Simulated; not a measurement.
## A ladder of settings on Be(10-11)/SrZrO3(001) interface (148 atoms)

Aim: see how far forces, energy and pressure of Be(10-11)/SrZrO3(001) interface (148 atoms) move when the settings change, and what each change costs. A setting counts as converged where the r.m.s. difference of forces stays under 1 % of the r.m.s. force.

Calculated with an electronic-structure code; Kohn-Sham DFT, PBE, PAW (set soft_2), plane waves.

## (1) Starting point

The cell holds 148 atoms: 88 Be, 12 Sr, 12 Zr and 36 O. Cell: a = 12.965 Å, b = 8.200 Å, c = 17.901 Å, α = 90.0°, β = 90.0°, γ = 108.4°. It derives from Be and SrZrO3. Hcp Be(10-11), 4 repeat layers, 11 surface cells, strained -1.95 and +0.14 %; cubic perovskite-type SrZrO3(001), 2 layers, 6 cells, -0.00 and +0.00 %; outer planes 2.78 Å apart and 2.28 Å at the second interface of the periodic stack; not relaxed, displaced by a Gaussian of 0.02 Å. Regions: Be, 88 atoms (88 Be); SrZrO3, 60 atoms (12 Sr, 12 Zr and 36 O).

Before any run, some limits are plain. The host structure and its lattice constant were typed by rule, without a check against the phase diagram.

## (2) Plane-wave single point

The first run fixes the reference, at a cutoff of 420 eV.

The input, input.yaml:

```yaml
crystal:
  lattice:
    - [12.9653, 0.0, 0.0]
    - [-2.59306, 7.77921, 0.0]
    - [0.0, 0.0, 17.90072]
  atoms:
    - { symbol: Be, position: [0.8191, 0.91118, 0.00014] }
    - { symbol: Be, position: [0.91169, 0.80184, 0.08201] }
    - { symbol: Be, position: [0.81534, 0.5221, 0.09756] }
    - { symbol: Be, position: [0.81727, 0.86926, 0.17975] }
    - { symbol: Be, position: [0.91034, 0.69206, 0.19576] }
    - { symbol: Be, position: [0.81925, 0.48696, 0.27596] }
    - { symbol: Be, position: [0.81783, 0.7602, 0.29159] }
    - { symbol: Be, position: [0.90761, 0.653, 0.37527] }
    - { symbol: Be, position: [0.63714, 0.8158, 0.99927] }
    - { symbol: Be, position: [0.73082, 0.70721, 0.08191] }
    - { symbol: Be, position: [0.63807, 0.43222, 0.09599] }
    - { symbol: Be, position: [0.63445, 0.77794, 0.17996] }
    - { symbol: Be, position: [0.72929, 0.59632, 0.19461] }
    - { symbol: Be, position: [0.63512, 0.39682, 0.27558] }
    - { symbol: Be, position: [0.63458, 0.66739, 0.29273] }
    - { symbol: Be, position: [0.72816, 0.56274, 0.37222] }
    - { symbol: Be, position: [0.45264, 0.72864, 0.00089] }
    - { symbol: Be, position: [0.54028, 0.61581, 0.08103] }
    - { symbol: Be, position: [0.45809, 0.34593, 0.09644] }
    - { symbol: Be, position: [0.45223, 0.69072, 0.18106] }
    - { symbol: Be, position: [0.55074, 0.51489, 0.19483] }
    - { symbol: Be, position: [0.45647, 0.31426, 0.27493] }
    - { symbol: Be, position: [0.45645, 0.57442, 0.29232] }
    - { symbol: Be, position: [0.54594, 0.46806, 0.373] }
    - { symbol: Be, position: [0.27349, 0.63745, 0.99988] }
    - { symbol: Be, position: [0.36156, 0.52556, 0.0825] }
    - { symbol: Be, position: [0.27352, 0.25149, 0.09563] }
    - { symbol: Be, position: [0.27388, 0.59864, 0.17971] }
    - { symbol: Be, position: [0.36471, 0.41976, 0.19476] }
    - { symbol: Be, position: [0.26991, 0.21714, 0.27584] }
    - { symbol: Be, position: [0.27202, 0.48217, 0.29018] }
    - { symbol: Be, position: [0.36503, 0.37782, 0.37389] }
    [... 110 atom lines left out ...]
    - { symbol: O, position: [0.59886, 0.58991, 0.64211] }
    - { symbol: Sr, position: [0.60042, 0.3381, 0.75781] }
    - { symbol: Zr, position: [0.43626, 0.50646, 0.87075] }
    - { symbol: O, position: [0.43346, 0.51145, 0.75732] }
    - { symbol: O, position: [0.4341, 0.2602, 0.87254] }
    - { symbol: O, position: [0.60051, 0.60014, 0.8717] }
kpoints:
  mp_grid: { grid: [2, 3, 1] }
hamiltonian:
  xc: pbe
scf:
  occupations: { method: fermi_dirac, width: 0.1 }
output:
  forces: true
  stress: true
  populations: intrinsic
  dos:
    method: { smearing: { sigma: 0.1 } }
    de: 0.1
    projected:
      site_lists:
        Be: [Be]
        O: [O]
        Sr: [Sr]
        Zr: [Zr]
        SrZrO3: [88, 89, 90, 91, 92, 93, 94, 95, 96, 97, 98, 99, 100, 101, 102, 103, 104, 105, 106, 107, 108, 109, 110, 111, 112, 113, 114, 115, 116, 117, 118, 119, 120, 121, 122, 123, 124, 125, 126, 127, 128, 129, 130, 131, 132, 133, 134, 135, 136, 137, 138, 139, 140, 141, 142, 143, 144, 145, 146, 147]
  eigenvalues: true
  write_density: true
  write_potential: true
  volumetric_format: npy
  elf: true
```

Command:

```sh
dft run input.yaml --threads 4 --pin off --max-ram 8192MiB --backend cpu --events-out ev --progress --plain --runs-dir out
```

Numbers of over 12 decimals in the logs are rounded to 6 here.

What it wrote:

```text
Engine: dft, x86_64-unknown-linux-gnu
Pseudopotentials: kind: paw
Pseudopotential: Be, paw, valence charge 2, recommended cutoff 420 eV (normal), Be.paw
Pseudopotential: Sr, paw, valence charge 10, recommended cutoff 420 eV (normal), Sr.paw
Pseudopotential: Zr, paw, valence charge 12, recommended cutoff 420 eV (normal), Zr.paw
Pseudopotential: O, paw, valence charge 6, recommended cutoff 420 eV (normal), O.paw
Functional definition: PBE
  parameter kappa = 0.804
  parameter beta = 0.066725
  exchange = pbe_x(kappa = kappa, mu = beta*pi^2/3)
  correlation = pbe_c(beta = beta)
Crystal: 148 atoms, lattice volume = 1805.463 Å³
Basis set: ecut = 420 eV, 35283 PW (Γ), exchange–correlation on 180×120×240 points (8 copies of the dense FFT grid, shifted against one another)
Bands: 476, of which v1, the nominal top of the filled ones, is band 328 counted from 1 (327 counted from 0)
Symmetry: 1 space group operations
Space group: P1 (ITA 1), of the structure as read, at distance tolerance 1.2e-4 Å
k-points: 4 of 6 (time reversal used)
Non-local potential: Be, projectors of the file, l = 0: 2, l = 1: 2, l = 2: 1
Non-local potential: Sr, projectors of the file, l = 0: 3, l = 1: 2, l = 2: 2
Non-local potential: Zr, projectors of the file, l = 0: 3, l = 1: 2, l = 2: 2, l = 3: 2
Non-local potential: O, projectors of the file, l = 0: 2, l = 1: 2, l = 2: 1
PAW form: soft (Blöchl's): semilocal exchange-correlation on the pseudo side does not see the compensation charge
PAW one-centre angular grid: Be, 110 points (default); XC on 64 Gauss nodes
PAW one-centre angular grid: Sr, 110 points (default); XC on 64 Gauss nodes
PAW one-centre angular grid: Zr, 590 points (default); XC on 64 Gauss nodes
PAW one-centre angular grid: O, 110 points (default); XC on 64 Gauss nodes
Initial density: superposition of atomic densities (neutral atoms: chi_scale 0, normalization atom), corrected by the library's trained network
Initial wavefunctions: pseudopotential atomic-orbital guess
Functional: x = pbe(κ = 0.804, μ = 0.219515), c = pbe(β = 0.066725)
SCF iter   1: F=—  HF=-121386.155068 eV  |F-HF|=—  |Δ(HF+E_count)|=         —  Δρ=4.89e-3  dr2=6.76e0  ethr=1.77e-3  ⟨swp⟩=9.5  Hψ=12373  notcnv=0  defer=317
preconditioner: auto → Kerker (q_TF=auto, 2.305 Å⁻¹)  [metal: Δε(μ)=0.067 eV  Ē_g=11.241 eV  σ=0.100 eV  W_gap=0.16  n_scr=362 (ndim 8)  ℏωp=20.2 eV  f_vac=0.002  D(μ)=27.97/eV (n_scr^D=148)]
SCF iter   2: F=—  HF=-121385.969458 eV  |F-HF|=—  |Δ(HF+E_count)|=   1.86e-1  Δρ=2.76e-3  dr2=3.09e0  ethr=1.03e-3  ⟨swp⟩=1.0  Hψ=2192  notcnv=0  defer=340
SCF iter   3: F=—  HF=-121385.818293 eV  |F-HF|=—  |Δ(HF+E_count)|=   1.51e-1  Δρ=9.50e-4  dr2=8.17e-1  ethr=4.71e-4  ⟨swp⟩=1.0  Hψ=1518  notcnv=0  defer=340
SCF iter   4: F=—  HF=-121385.747744 eV  |F-HF|=—  |Δ(HF+E_count)|=   7.05e-2  Δρ=8.83e-4  dr2=2.81e-1  ethr=1.25e-4  ⟨swp⟩=2.0  Hψ=1539  notcnv=0  defer=341
SCF iter   5: F=—  HF=-121385.703735 eV  |F-HF|=—  |Δ(HF+E_count)|=   4.40e-2  Δρ=7.05e-4  dr2=5.42e-2  ethr=4.29e-5  ⟨swp⟩=1.2  Hψ=2193  notcnv=0  defer=362
SCF iter   6: F=—  HF=-121385.694274 eV  |F-HF|=—  |Δ(HF+E_count)|=   9.46e-3  Δρ=2.74e-4  dr2=5.63e-3  ethr=8.26e-6  ⟨swp⟩=2.0  Hψ=2132  notcnv=0  defer=362
SCF iter   7: F=—  HF=-121385.693354 eV  |F-HF|=—  |Δ(HF+E_count)|=   9.20e-4  Δρ=1.64e-4  dr2=1.59e-3  ethr=8.58e-7  ⟨swp⟩=2.0  Hψ=2479  notcnv=0  defer=362
SCF iter   8: F=—  HF=-121385.693131 eV  |F-HF|=—  |Δ(HF+E_count)|=   2.22e-4  Δρ=8.26e-5  dr2=3.03e-4  ethr=2.42e-7  ⟨swp⟩=2.0  Hψ=2338  notcnv=0  defer=362
SCF iter   9: F=—  HF=-121385.693079 eV  |F-HF|=—  |Δ(HF+E_count)|=   5.25e-5  Δρ=2.78e-5  dr2=4.14e-5  ethr=4.63e-8  ⟨swp⟩=2.0  Hψ=2525  notcnv=0  defer=362
SCF iter  10: F=—  HF=-121385.694230 eV  |F-HF|=—  |Δ(HF+E_count)|=   1.15e-3  Δρ=1.32e-5  dr2=4.59e-6  ethr=6.32e-9  ⟨swp⟩=2.0  Hψ=3227  notcnv=0  defer=370
SCF iter  11: F=—  HF=-121385.694230 eV  |F-HF|=—  |Δ(HF+E_count)|=   4.08e-7  Δρ=5.29e-6  dr2=1.06e-6  ethr=7.00e-10  ⟨swp⟩=2.0  Hψ=2480  notcnv=0  defer=370
SCF iter  12: F=—  HF=-121385.694230 eV  |F-HF|=—  |Δ(HF+E_count)|=   6.76e-8  Δρ=1.86e-6  dr2=4.55e-7  ethr=1.61e-10  ⟨swp⟩=2.0  Hψ=2401  notcnv=0  defer=370
SCF iter  13: F=—  HF=-121385.694230 eV  |F-HF|=—  |Δ(HF+E_count)|=   2.47e-8  Δρ=1.00e-6  dr2=2.01e-7  ethr=6.94e-11  ⟨swp⟩=2.0  Hψ=1675  notcnv=0  defer=370
SCF iter  14: F=-121385.694230 eV  HF=-121385.694230 eV  |F-HF|=3.80e-8  |Δ(HF+E_count)|=   2.82e-8  Δρ=6.39e-7  dr2=4.37e-8  ethr=1.52e-11  ⟨swp⟩=23.5  Hψ=17936  notcnv=0
SCF 1 converged in 14 iterations: F = -121385.694230 eV  dr2 = 4.37e-8
  greatest PAW one-centre occupation: 0.995 electrons in one spin orbital (limit 2), on the Zr atom at site 99 (counted from 0), in its partial waves of l = 0
SCF converged after 14 iterations
Free energy (F): -121385.694230 eV
Harris-Foulkes:  -121385.694230 eV  (|F-HF|=3.80e-8)
Internal energy: -121384.818600 eV  (E = F + TS)
E sigma→0 (E₀):  -121385.256415 eV
Entropy (-TS):   -0.875630 eV (-5.916 meV/atom)
Fermi energy:    7.582570 eV
--- Per-component energies (eV) ---
  E_band       = -2952.747977
  E_kinetic    = 15021.734005
  E_local      = -103796.794763  (includes V_loc(G=0)·N_el)
  E_nonlocal   = 5457.389297
  E_hartree    = 46317.915519
  E_xc         = -8402.007693
  E_vxc        = -9435.243171  (∫ρ·V_xc dr)
  E_paw        = -78695.326214  (= ΣΔE_a)
  E_vpaw       = -2835.720214  (= ΣTr[D̂ρ^β])
  E_aug_tail   = 0.088361  (compensation charges beyond the density's cutoff)
  E_ewald      = 2712.182889
  E_smearing   = -0.875630  (= −TS)
  E_closure    = 0.000000  (closes the sum)
  Σ components = -121385.694230   (vs F -121385.694230, Δ=0.00e0)
--- Forces (eV/Å), atoms counted from 1 ---
  atom   1  Be    -0.33243078     0.12976664     0.50592390
  atom   2  Be    -0.05715825    -0.10166617    -0.40896184
  atom   3  Be     0.52010082     0.24838053    -0.23723149
  atom   4  Be     0.09019837     0.18487903    -0.34370397
  atom   5  Be    -0.07946089    -0.25347210     0.15011777
  atom   6  Be    -0.18608766     0.17811825     0.22259790
  atom   7  Be     0.07406220    -0.21695068     0.26228243
  atom   8  Be     0.12482100     0.11663212    -1.22159821
  atom   9  Be     0.02029863    -0.21431559     0.67874232
  atom  10  Be    -0.44730749     0.24975149    -0.69184401
  atom  11  Be    -0.28470931     0.31194296    -0.27120060
  atom  12  Be     0.29169168     0.19685649    -0.47468826
  atom  13  Be    -0.18617761     0.15728229     0.21936711
  atom  14  Be     0.25805940     0.03906461     0.10711266
[...]
atom 147  O      0.04201403    -0.04692638     0.39858051
  atom 148  O      0.37689546    -0.03889650    -0.15499225
  max |Σ_I F_I| component: 9.57e-4 eV/Å
--- Stress (GPa, compression-positive) ---
        1.590210       0.324576       0.310504
        0.324576       0.922995      -0.979538
        0.310504      -0.979538      -3.044226
  P = ⅓ Tr σ = -0.1770 GPa (-1.770 kbar)
--- Band table (eV) ---
  k-point 0: bands = ["-41.8032", "-41.7674", "-41.7147", "-41.6673", [... 460 levels ...], "13.3130", "13.3254", "13.3878", "13.4229", "13.4367", "13.4701", "13.5287", "13.5396", "13.5743", "13.5977", "13.6104", "13.6496"]
[...]
--- intrinsic populations: 148 sites ---
  site symbol       q [e]
     0     Be      1.8149
     1     Be      1.8392
     2     Be      1.8266
[...]
147      O      6.9569
  spilling = -0.000000 (of n_electrons = 656.000000)
```

Elapsed: 4.3 min, on 4 threads of Intel Xeon Platinum 8488C (Sapphire Rapids), shared host; peak memory 5.4 GiB.

The program notes that it cut back its work space to fit the memory limit.

Numbers from this run:

| Quantity | Value |
| --- | --- |
| free energy | -121385.6942 eV |
| free energy per atom | -820.1736 eV/atom |
| SCF cycles | 14 |
| pressure | -0.177 GPa |
| r.m.s. force component | 0.5306 eV/Å |
| longest force | 3.213 eV/Å |
| Fermi energy | 7.583 eV |
| levels partly filled by over 2 per cent | 40 |

The r.m.s. force component of 0.53 eV/Å and the pressure of -0.18 GPa set the scale for the differences below.

## (3) Cutoff 300 eV

The basis is cut, and this run measures the price in accuracy. It goes from 420 to 300 eV.

input.yaml: that of step 2 with these lines changed.

```diff
@@ -18,3 +18,3 @@
   dos:
-    method: { smearing: { sigma: 0.1 } }
+    method: { smearing: { sigma: 0.08 } }
     de: 0.1
@@ -28,5 +28,3 @@
   eigenvalues: true
-  write_density: true
-  write_potential: true
-  volumetric_format: npy
-  elf: true
+basis:
+  ecutwfc: "300 eV"
```

What it wrote:

```text
Warning: basis.ecutwfc = 300 eV is below the records' recommended 420 eV, and the density's cutoff is lower with it unless basis.ecutrho_ratio is high enough to keep the records' density cutoff: compare with a run at a higher cutoff
[...]
Crystal: 148 atoms, lattice volume = 1805.463 Å³
Basis set: ecut = 300 eV, 21363 PW (Γ), exchange–correlation on 150×96×216 points (8 copies of the dense FFT grid, shifted against one another)
Bands: 476, of which v1, the nominal top of the filled ones, is band 328 counted from 1 (327 counted from 0)
Symmetry: 1 space group operations
[...]
k-points: 4 of 6 (time reversal used)
[...]
SCF iter   1: F=—  HF=-121368.427132 eV  |F-HF|=—  |Δ(HF+E_count)|=         —  Δρ=1.24e-2  dr2=6.74e0  ethr=1.77e-3  ⟨swp⟩=9.2  Hψ=12230  notcnv=0  defer=285
[...]
SCF iter  14: F=-121368.045268 eV  HF=-121368.045268 eV  |F-HF|=4.73e-8  |Δ(HF+E_count)|=   1.30e-8  Δρ=5.49e-7  dr2=5.14e-8  ethr=1.52e-11  ⟨swp⟩=3.0  Hψ=4217  notcnv=0
SCF 1 converged in 14 iterations: F = -121368.045268 eV  dr2 = 5.14e-8
[...]
SCF converged after 14 iterations
Free energy (F): -121368.045268 eV
[...]
Internal energy: -121367.169598 eV  (E = F + TS)
E sigma→0 (E₀):  -121367.607433 eV
Entropy (-TS):   -0.875670 eV (-5.917 meV/atom)
Fermi energy:    7.586312 eV
[...]
--- Forces (eV/Å), atoms counted from 1 ---
  atom   1  Be    -0.33819996     0.13121863     0.49112771
  atom   2  Be    -0.05747551    -0.10320537    -0.40743055
  atom   3  Be     0.52456078     0.24981052    -0.23873555
  atom   4  Be     0.09018321     0.18710220    -0.34464736
  atom   5  Be    -0.07993533    -0.25648289     0.14807671
  atom   6  Be    -0.18755885     0.18081177     0.22467498
  atom   7  Be     0.07458546    -0.21729637     0.26349669
  atom   8  Be     0.12736350     0.11491642    -1.22017337
  atom   9  Be     0.02075266    -0.21373684     0.67958768
  atom  10  Be    -0.45172003     0.25137295    -0.69283731
  atom  11  Be    -0.28694556     0.31384808    -0.27177954
  atom  12  Be     0.29360940     0.19733064    -0.47675547
  atom  13  Be    -0.18667837     0.15728020     0.22047113
  atom  14  Be     0.25933109     0.04068234     0.10831766
[...]
atom 147  O      0.02174962    -0.00892893     0.42530337
  atom 148  O      0.33567563    -0.03641074    -0.13599435
  max |Σ_I F_I| component: 1.10e-3 eV/Å
--- Stress (GPa, compression-positive) ---
        1.507727       0.346958       0.313044
        0.346958       0.772310      -0.985221
        0.313044      -0.985221      -2.993044
  P = ⅓ Tr σ = -0.2377 GPa (-2.377 kbar)
--- Band table (eV) ---
[...]
--- intrinsic populations: 148 sites ---
  site symbol       q [e]
     0     Be      1.8147
     1     Be      1.8389
     2     Be      1.8263
[...]
147      O      6.9611
  spilling = -0.000000 (of n_electrons = 656.000000)
```

Wall time 2.4 min (4 threads); peak memory 5.2 GiB.

The program notes that the cutoff lies under the one recommended for these potentials.

Forces differ from the reference by 18 meV/Å r.m.s., 3.4 % of their size, over a tolerance of 1 %; the energy by +119 meV/atom and the pressure by -0.061 GPa. The setting is coarser than the default on purpose.

## (4) Functional revPBE

This functional strengthens the gradient correction of exchange, which tends to weaken binding against PBE.

This step: Kohn-Sham DFT, revPBE, PAW (set soft_2), plane waves.

input.yaml: that of step 3 with these lines changed.

```diff
@@ -10,3 +10,3 @@
 hamiltonian:
-  xc: pbe
+  xc: revpbe
 scf:
@@ -16,5 +16,5 @@
   stress: true
-  populations: intrinsic
+  populations: true
   dos:
-    method: { smearing: { sigma: 0.08 } }
+    method: { smearing: { sigma: 0.15 } }
     de: 0.1
@@ -28,3 +28 @@
   eigenvalues: true
-basis:
-  ecutwfc: "300 eV"
```

What it wrote:

```text
[...]
Crystal: 148 atoms, lattice volume = 1805.463 Å³
Basis set: ecut = 420 eV, 35283 PW (Γ), exchange–correlation on 180×120×240 points (8 copies of the dense FFT grid, shifted against one another)
Bands: 476, of which v1, the nominal top of the filled ones, is band 328 counted from 1 (327 counted from 0)
Symmetry: 1 space group operations
[...]
k-points: 4 of 6 (time reversal used)
[...]
SCF iter   1: F=—  HF=-121607.251410 eV  |F-HF|=—  |Δ(HF+E_count)|=         —  Δρ=5.55e-3  dr2=6.99e0  ethr=1.77e-3  ⟨swp⟩=9.2  Hψ=12281  notcnv=0  defer=319
[...]
SCF iter  13: F=—  HF=-121606.789717 eV  |F-HF|=—  |Δ(HF+E_count)|=   4.47e-8  Δρ=1.79e-6  dr2=4.68e-7  ethr=1.80e-10  ⟨swp⟩=2.0  Hψ=1766  notcnv=0  defer=378
SCF iter  14: F=-121606.789717 eV  HF=-121606.789717 eV  |F-HF|=7.88e-8  |Δ(HF+E_count)|=   5.38e-8  Δρ=1.03e-6  dr2=9.76e-8  ethr=1.52e-11  ⟨swp⟩=16.5  Hψ=13536  notcnv=0
SCF 1 converged in 14 iterations: F = -121606.789717 eV  dr2 = 9.76e-8
[...]
SCF converged after 14 iterations
Free energy (F): -121606.789717 eV
[...]
Internal energy: -121605.921245 eV  (E = F + TS)
E sigma→0 (E₀):  -121606.355481 eV
Entropy (-TS):   -0.868471 eV (-5.868 meV/atom)
Fermi energy:    7.682190 eV
[...]
Σ components = -121606.789717   (vs F -121606.789717, Δ=0.00e0)
--- Forces (eV/Å), atoms counted from 1 ---
  atom   1  Be    -0.33039205     0.14460126     0.48833797
  atom   2  Be    -0.05207563    -0.11982522    -0.44383531
  atom   3  Be     0.53302576     0.26298376    -0.25861319
  atom   4  Be     0.08864680     0.19298738    -0.35215914
[...]
atom 148  O      0.37765859    -0.04197139    -0.12557004
  max |Σ_I F_I| component: 1.54e-3 eV/Å
--- Stress (GPa, compression-positive) ---
        3.864098       0.337589       0.322295
        0.337589       3.159147      -1.017106
        0.322295      -1.017106      -1.030287
  P = ⅓ Tr σ = 1.9977 GPa (19.977 kbar)
--- Band table (eV) ---
[...]
--- Löwdin populations: 148 sites ---
  site symbol       q [e]
     0     Be      1.1696
     1     Be      1.2811
     2     Be      1.3088
[...]
147      O      6.8038
  spilling = 0.099686 (of n_electrons = 656.000000)
```

The job ended after 4.1 min (4 threads; peak memory 5.5 GiB; 15 min of CPU time).

Forces differ from the reference by 24 meV/Å r.m.s., 4.5 % of their size; the pressure by +2.2 GPa.

(Continued in part 2 of 3.)

[Logs are printed without paths, hosts, clocks, repeated set-up lines and the standing remarks that a program may print on its own settings, such as how far it seeks lower states.]

[Hosts, paths, dates, database ids (printed as entryN), source tags and the programs' standing remarks are cut or masked in the printed files.]
